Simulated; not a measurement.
# From PBEsol to G0W0: Ti2CO2/Ti2CO2 (MXene bilayer), part 2 of 3

Wanted: the fundamental gap of Ti2CO2/Ti2CO2 (MXene bilayer) with a many-body correction, and what it costs.

PBEsol, then G0W0 on it, plane waves, PAW. Known limits of the many-body steps: not at the basis limit; coarse mesh for a sheet.

So far: The starting structure; Relaxing the structure.

## (3) The PBEsol band structure

The cheap functional maps the bands first; the places of the edges decide which points the dearer methods must see.

This step: DFT, PBEsol, plane waves, PAW; PAW set soft_1.

The cell differs from the one that the last finished run ended in (c 50.600 → 46.400 Å).

Contents of input.yaml:

```yaml
crystal:
  lattice:
    - [2.9826688811, 0.0, 0.0]
    - [-1.4913344405, 2.5830670221, 0.0]
    - [0.0, 0.0, 46.4]
  atoms:
    - { symbol: C, position: [0.0, 0.0, 0.4225925787] }
    - { symbol: Ti, position: [0.3333333333, 0.6666666667, 0.4504337059] }
    - { symbol: Ti, position: [0.6666666667, 0.3333333333, 0.394745721] }
    - { symbol: O, position: [0.6666666667, 0.3333333333, 0.469926986] }
    - { symbol: O, position: [0.3333333333, 0.6666666667, 0.375140669] }
    - { symbol: C, position: [0.3333333333, 0.6666666667, 0.5774074213] }
    - { symbol: Ti, position: [0.6666666667, 0.3333333333, 0.605254279] }
    - { symbol: Ti, position: [0.0, 0.0, 0.5495662941] }
    - { symbol: O, position: [0.0, 0.0, 0.624859331] }
    - { symbol: O, position: [0.6666666667, 0.3333333333, 0.530073014] }
  periodic: [true, true, false]
kpoints:
  mp_grid: { grid: [9, 9, 1] }
  band_path:
    path:
      - [0, 0, 0]
      - [0.5, 0, 0]
      - [0.3333333333333, 0.3333333333333, 0]
      - [0, 0, 0]
    npoints: 10
hamiltonian:
  xc: pbesol
  pseudopotentials: { kind: paw, paw: { folder: soft_1 }, xc_functional: pbe }
scf:
  occupations: { method: fermi_dirac, width: 0.02 }
  n_extra_bands: 7
output:
  eigenvalues: true
  forces: true
  stress: true
  write_density: true
  write_potential: true
  elf: true
  volumetric_format: npy
```

Run with:

```sh
> dft run input.yaml --threads 4 --pin off --max-ram 17510MiB --backend cpu --events-out ev --progress --plain --runs-dir out
```

Numbers of over 12 decimals in the logs are rounded to 6 here.

Log:

```text
[...]
Crystal: 10 atoms, lattice volume = 357.486 Å³
Basis set: ecut = 420 eV, 6815 PW (Γ), exchange–correlation on 40×40×640 points (8 copies of the dense FFT grid, shifted against one another)
Bands: 47, of which v1, the nominal top of the filled ones, is band 40 counted from 1 (39 counted from 0)
Symmetry: 12 space group operations
[...]
k-points: 12 of 81
[...]
SCF iter   1: F=—  HF=-12656.636255 eV  |F-HF|=—  |Δ(HF+E_count)|=         —  Δρ=1.15e-1  dr2=5.62e1  ethr=3.10e-3  ⟨swp⟩=9.9  Hψ=3393  notcnv=0
[...]
SCF iter  12: F=-12643.246615 eV  HF=-12643.246615 eV  |F-HF|=5.65e-9  |Δ(HF+E_count)|=   8.07e-8  Δρ=2.73e-6  dr2=4.24e-8  ethr=1.25e-10  ⟨swp⟩=29.2  Hψ=6632  notcnv=0
SCF 1 converged in 12 iterations: F = -12643.246615 eV  dr2 = 4.24e-8
[...]
NSCF: frozen V_eff on 31 k-points
WARN: The output density's exchange-correlation potential varies sharply where the density is thin. Do not read a vacuum level from v_tot or v_xc, or from such a field of the output density. On a cell that repeats whose density bears no net charge and no dipole along the vacuum's axis use v_es (v_loc + v_h of the components); under efield.dipole_correction with no amplitude use v_es + v_field, which holds any externa [...]
SCF converged after 12 iterations
Free energy (F): -12643.246615 eV
[...]
Internal energy: -12643.246521 eV  (E = F + TS)
E sigma→0 (E₀):  -12643.246568 eV
Entropy (-TS):   -0.000094 eV (-0.009 meV/atom)
Fermi energy:    -5.711073 eV
[...]
--- Forces (eV/Å), atoms counted from 1 ---
  atom   1  C     -0.00000000    -0.00000000    -0.01334998
  atom   2  Ti    -0.00000000     0.00000000    -0.04672028
  atom   3  Ti     0.00000000    -0.00000000    -0.08644683
  atom   4  O      0.00000000     0.00000000     0.00062220
  atom   5  O     -0.00000000    -0.00000000    -0.02928774
  atom   6  C      0.00000000     0.00000000     0.01334998
  atom   7  Ti    -0.00000000     0.00000000     0.08644683
  atom   8  Ti     0.00000000    -0.00000000     0.04672028
  atom   9  O     -0.00000000     0.00000000     0.02928774
  atom  10  O      0.00000000    -0.00000000    -0.00062220
  max |Σ_I F_I| component: 3.24e-17 eV/Å
--- 2D stress c σ (N/m, compression-positive) ---
        4.778601      -0.000000       0.000000
        0.000000       4.778601       0.000000
        0.000000       0.000000       0.000000
  P = ½ c Tr σ = 4.7786 N/m
--- Band table (eV; the first three rows and the last of 12) ---
  k-point 0: bands = [... 36 lower, -5.8363, -5.8363, -5.8170, -5.8170, -5.1866, -5.1866, -5.1857, -5.1857, ... 3 higher]
  k-point 1: bands = [... 36 lower, -6.9385, -6.6988, -6.5464, -6.5336, -5.0471, -5.0242, -4.5678, -4.5589, ... 3 higher]
  k-point 2: bands = [... 36 lower, -7.2090, -7.1999, -7.1724, -7.0679, -5.2615, -5.2038, -4.3818, -4.3740, ... 3 higher]
  k-point 11: bands = [... 36 lower, -8.9799, -8.7917, -8.7917, -8.5521, -4.6333, -4.6333, -4.1919, -4.1919, ... 3 higher]
```

Run time: 11 s. Hardware: 4 threads of Arm Neoverse V1, shared host; peak memory 0.87 GiB; 43 s of CPU time.

This step gave:

| Quantity | Value |
| --- | --- |
| filled bands | 40 |
| gap | 0.2095 eV |
| valence top at | Γ |
| conduction bottom at | M |
| least direct gap | 0.6304 eV |
| cell height | 46.4 Å |
| thickness between outer atoms | 11.59 Å |
| ionisation potential (top face) | 5.817 eV |
| electron affinity (top face) | 5.607 eV |

The gap is indirect, with the least direct gap 0.42 eV higher.

Electronic bands along the path, in eV, zero at the top of the highest nominally filled band:

```
  point  band 37  band 38  band 39  band 40  band 41  band 42  band 43  band 44
      Γ    -0.02    -0.02     0.00     0.00     0.63     0.63     0.63     0.63
halfway    -1.51    -1.49    -1.48    -1.43     0.52     0.57     1.49     1.50
      M    -1.98    -1.91    -1.57    -1.56     0.21     0.28     1.59     1.61
halfway    -2.64    -2.52    -2.29    -2.20     0.86     0.86     1.62     1.64
      K    -3.16    -2.97    -2.97    -2.74     1.18     1.18     1.63     1.63
halfway    -2.27    -2.24    -1.69    -1.61     0.76     0.77     1.65     1.70
      Γ    -0.02    -0.02     0.00     0.00     0.63     0.63     0.63     0.63
```

Electrostatic potential energy in the ca plane at fractional y = 0.000, with atoms of C and Ti and O within 0.2 Å of it. With pseudopotentials it is smooth inside the atoms' cores, unlike the true potential.

Ten even steps from '0' (-47 eV) to '9' (0 eV), each cell a mean:
```
99999999999999999999998885002788999999987200
99999999999999999999988887657888899999998521
99999999999999999999987667888766789999998876
99999999999999999999876457888645789999999888
99999999999999999999886557888655789999999887
99999999999999999999987778778777889999998753
99999999999999999999998886215888899999997400
99999999999999999999999884001788999999986200
```
Columns run along c (16.0 Å, from fractional 0.21 to 0.56 of the cell; values clipped at the 3rd and 97th percentile), rows up along a (3.0 Å). Atoms in or near the plane, at fractional coordinates: C at (0.42, 0.00), Ti at (0.55, 0.00).

Valence density in the ca plane at fractional y = 0.000, with atoms of C and Ti and O within 0.2 Å of it. It is the smooth field of the valence electrons, not physical close to the nuclei.

Ten steps, logarithmic in the rise over the least value, from '0' (0 e/Å³) to '9' (11 e/Å³), each cell a mean:
```
00000000000000000000011234555421110000002589
00000000000000000001122233444322211000012356
00000000000000000001233333333333332100023333
00000000000000000012344432222334432100123332
00000000000000000002333332222333332100123332
00000000000000000001222233443322221000012345
00000000000000000000111234555321110000012478
00000000000000000000011235555421100000002699
```
Columns run along c (16.0 Å, from fractional 0.21 to 0.56 of the cell), rows up along a (3.0 Å). Atoms in or near the plane, at fractional coordinates: C at (0.42, 0.00), Ti at (0.55, 0.00).

## (4) G0W0 on the 6×6×1 mesh

Now the one-shot GW correction: screening in the RPA, then the self-energy of the levels asked for. This step takes PAW set soft_1 files.

This step: G0W0 on PBEsol, plane waves, PAW; PAW set soft_1.

input.yaml, the sections that differ from step 3:

```yaml
kpoints:
  mp_grid: { grid: [6, 6, 1] }
scf:
  occupations: { method: fixed }
  convergence: { dr2_threshold: 1.0e-10 }
gw:
  n_empty_bands: 331
  ecut_chi: 55.0
  qp_bands: [v3, c3]
  qp_kpoints: band_edges
  screening: { model: contour_deformation }
# crystal, hamiltonian: as in step 3
# output: removed
```

Log:

```text
[...]
Crystal: 10 atoms, lattice volume = 357.486 Å³
Basis set: ecut = 420 eV, 6815 PW (Γ)
Bands: 50, of which v1, the nominal top of the filled ones, is band 40 counted from 1 (39 counted from 0)
Symmetry: 12 space group operations
[...]
k-points: 7 of 36
[...]
SCF iter   1: F=—  HF=-12656.626171 eV  |F-HF|=—  |Δ(HF+E_count)|=         —  Δρ=1.15e-1  dr2=5.62e1  ethr=3.10e-3  ⟨swp⟩=6.1  Hψ=1785  notcnv=0  defer=54
[...]
SCF iter  18: F=-12643.197442 eV  HF=-12643.197442 eV  |F-HF|=8.17e-10  |Δ(HF+E_count)|=  1.82e-11  Δρ=9.74e-8  dr2=4.10e-11  ethr=1.00e-12  ⟨swp⟩=16.9  Hψ=2101  notcnv=0
SCF 1 converged in 18 iterations: F = -12643.197442 eV  dr2 = 4.10e-11
[...]
G₀W₀ screening: q 1/7
[... further progress lines ...]
SCF converged after 18 iterations
Free energy (F): -12643.197442 eV
[...]
Internal energy: -12643.197442 eV  (E = F + TS)
E sigma→0 (E₀):  -12643.197442 eV
Fermi energy:    -5.798346 eV
[...]
--- Band table (eV; the first three rows and the last of 7) ---
  k-point 0: bands = [... 36 lower, -5.8177, -5.8177, -5.7983, -5.7983, -5.1824, -5.1824, -5.1814, -5.1814, ... 6 higher]
  k-point 1: bands = [... 36 lower, -6.9377, -6.9091, -6.8983, -6.7730, -5.1710, -5.1246, -4.4555, -4.4472, ... 6 higher]
  k-point 2: bands = [... 36 lower, -7.7180, -7.6835, -7.4334, -7.4258, -5.4339, -5.3811, -4.0599, -4.0551, ... 6 higher]
  k-point 6: bands = [... 36 lower, -8.9678, -8.7805, -8.7805, -8.5419, -4.6281, -4.6281, -4.1897, -4.1897, ... 6 higher]
--- G₀W₀: contour deformation, 8 samples at zero and on the imaginary axis and 2 off it, 36 q-points, 331 empty bands' worth ---
  eigenvalues of the whole cell's RPA ε∞ on this k-mesh (on a slab, of 1 + 4πα/V) = 1.2307, 19.0293, 19.0293; static W/v taken at q = 0 is 0.184621
  bands read: the sum over 371 bands ends inside a degenerate multiplet in 1 slot, whose members it reads at an even weight; the widest, k=0: bands 371 to 372 (counted from 1) at 1/2 each
  gw.qp_kpoints: band_edges: 5 of 7 stored k-points solved, in 1 pass; an edge of the gap read off the rows below is read off those points alone
    valence top: of the k-points left out ik 4 came nearest to being solved in a further pass, in band 39 (counted from 1, as in the quasiparticle table): it holds the edge there only if its correction is more favourable than any solved in that band by at least 1.588 eV; those differ by 0.345 eV
    conduction bottom: of the k-points left out ik 4 came nearest to being solved in a further pass, in band 42 (counted from 1, as in the quasiparticle table): it holds the edge there only if its correction is more favourable than any solved in that band by at least 0.491 eV; those differ by 0.215 eV
  `?` marks the rows in doubt; gw_qp.tsv's column doubts and the gw_qp event give each row's grounds
    ik  band        ε_KS         Σx   Σc(E_QP)       V_xc       Z   E_QP_lin       E_QP  E_QP is
     0    38     -5.8177   -19.5664     1.6399   -18.4384  0.6595    -5.3252    -5.3058  root
     0    39     -5.7983   -19.5938     1.6416   -18.4666  0.6607    -5.3031    -5.2839  root
     0    40     -5.7983   -19.5938     1.6416   -18.4666  0.6607    -5.3031    -5.2839  root
     0    41     -5.1824   -13.8314    -5.9641   -21.2365  0.6378    -3.8884    -3.7413  root ?
     0    42     -5.1824   -13.8314    -5.9641   -21.2365  0.6378    -3.8884    -3.7413  root ?
     0    43     -5.1814   -13.8301    -5.9677   -21.2385  0.6378    -3.8875    -3.7407  root ?
     1    38     -6.9091   -18.8178     1.0716   -18.3637  0.6505    -6.3190    -6.2916  root
     1    39     -6.8983   -18.8342     1.0645   -18.3898  0.6513    -6.3055    -6.2782  root
     1    40     -6.7730   -21.1211     2.7363   -18.7473  0.6560    -6.4209    -6.4105  root
     1    41     -5.1710   -13.8727    -5.4401   -20.6531  0.6405    -4.0107    -3.8308  root ?
     1    42     -5.1246   -14.0625    -5.3598   -20.7583  0.6365    -3.9735    -3.7886  root ?
     1    43     -4.4555   -13.8472    -6.6147   -21.9046  0.6221    -3.1443    -3.0128  root ?
     2    38     -7.6835   -20.7879     2.7570   -18.4139  0.6436    -7.3131    -7.3005  root
     2    39     -7.4334   -19.1676     1.8522   -17.8010  0.6477    -6.9668    -6.9478  root
     2    40     -7.4258   -19.1903     1.8544   -17.8216  0.6484    -6.9589    -6.9401  root
     2    41     -5.4339   -14.1859    -4.6917   -20.1419  0.6459    -4.3931    -4.1697  root ?
     2    42     -5.3811   -14.3302    -4.6526   -20.2410  0.6421    -4.3464    -4.1229  root ?
     2    43     -4.0599   -13.8337    -7.2188   -22.5530  0.6137    -2.6681    -2.5594  root ?
     3    38     -7.7119   -20.9092     3.1521   -18.0331  0.6479    -7.4427    -7.4359  root
     3    39     -7.3695   -19.6010     2.3025   -17.6922  0.6508    -6.9887    -6.9758  root
     3    40     -7.3587   -19.6396     2.3124   -17.7199  0.6514    -6.9788    -6.9661  root
     3    41     -5.6023   -14.2016    -4.3759   -19.9242  0.6488    -4.5991    -4.2557  root ?
     3    42     -5.5319   -14.4242    -4.3993   -20.0553  0.6440    -4.5389    -4.3001  root ?
     3    43     -4.2214   -13.5104    -6.8285   -21.7491  0.6209    -2.9378    -2.8111  root ?
     6    38     -8.7805   -22.5756     3.9103   -18.9405  0.6192    -8.5127    -8.5053  root
     6    39     -8.7805   -22.5756     3.9103   -18.9405  0.6192    -8.5127    -8.5053  root
     6    40     -8.5419   -23.2666     3.9674   -19.6038  0.6327    -8.2455    -8.2372  root
     6    41     -4.6281   -13.8845    -6.4665   -21.7976  0.6255    -3.3092    -3.1815  root ?
     6    42     -4.6281   -13.8845    -6.4665   -21.7976  0.6255    -3.3092    -3.1815  root ?
     6    43     -4.1897   -13.2206    -7.1980   -21.8746  0.6190    -2.8537    -2.7337  root ?
```

Wall time 2.8 min (4 threads); peak memory 2.4 GiB.

Numbers from this step:

```
bands summed                                 : 371
plane waves in the screening matrix          : 315
q-points in the mesh                         : 36
G0W0 gap on the mesh                         : 0.9837 eV
k of the valence top                         : 0, 0, 0
k of the conduction bottom                   : 0, -0.5, 0
starting gap on the mesh                     : 0.1960 eV
Z at the valence top                         : 0.6607
Z at the conduction bottom                   : 0.6440
least direct G0W0 gap on the computed points : 1.543 eV
```

The gap on the mesh goes from 0.20 eV to 0.98 eV, a correction of +0.79 eV, though a band edge has moved to another state. The program marks an edge row as in doubt.

Limits: finite bands, cutoff and mesh; coarse mesh for a sheet. v1 is the top filled band, c1 the lowest empty one. Levels before and after the correction, in eV, zero at the valence-band top of each column:

```csv
,conduction bottom,valence top
Kohn-Sham,0.20,0.00
G0W0,0.98,0.00
```

```
                   level  occupation  energy (eV)
Kohn-Sham           Γ v3           2       -0.019
Kohn-Sham        Γ v2-v1           2        0.000
Kohn-Sham        Γ c1-c3           0        0.616
Kohn-Sham  (0 -0.5 0) v3           2       -1.914
Kohn-Sham  (0 -0.5 0) v2           2       -1.571
Kohn-Sham  (0 -0.5 0) v1           2       -1.560
Kohn-Sham  (0 -0.5 0) c1           0        0.196
Kohn-Sham  (0 -0.5 0) c2           0        0.266
Kohn-Sham  (0 -0.5 0) c3           0        1.577
     G0W0           Γ v3           2       -0.022
     G0W0        Γ v2-v1           2        0.000
     G0W0        Γ c1-c3           0        1.543
     G0W0  (0 -0.5 0) v3           2       -2.152
     G0W0  (0 -0.5 0) v2           2       -1.692
     G0W0  (0 -0.5 0) v1           2       -1.682
     G0W0  (0 -0.5 0) c1           0        1.028
     G0W0  (0 -0.5 0) c2           0        0.984
     G0W0  (0 -0.5 0) c3           0        2.473
```

How the two edges are built up, in eV (the quasiparticle level is the starting level plus Σx plus Σc less Vxc):

```csv
run,edge,start,Σx,Σc,Vxc,Z,QP
G0W0,valence top,-5.80,-19.59,1.64,-18.47,0.66,-5.28
G0W0,conduction bottom,-5.53,-14.42,-4.40,-20.06,0.64,-4.30
```

 Where G0W0 reorders the edges (G0W0), the two states listed lie further apart at the start than the starting gap.

(Continued in part 3 of 3.)

[Paths, hosts, dates, memory and timing lines, banners, echoed tables and standing remarks are left out of the program output.]

[Logs are printed without paths, hosts, clocks, repeated set-up lines and the standing remarks that a program may print on its own settings, such as how far it seeks lower states.]

[Runs of the session that timed out or met a known fault of the program may be left out.]

[Cells called generated may have been cut or substituted from an entry of the Crystallography Open Database or the Materials Project.]

[Hosts, paths, dates, database ids (printed as entryN), source tags and the programs' standing remarks are cut or masked in the printed files.]
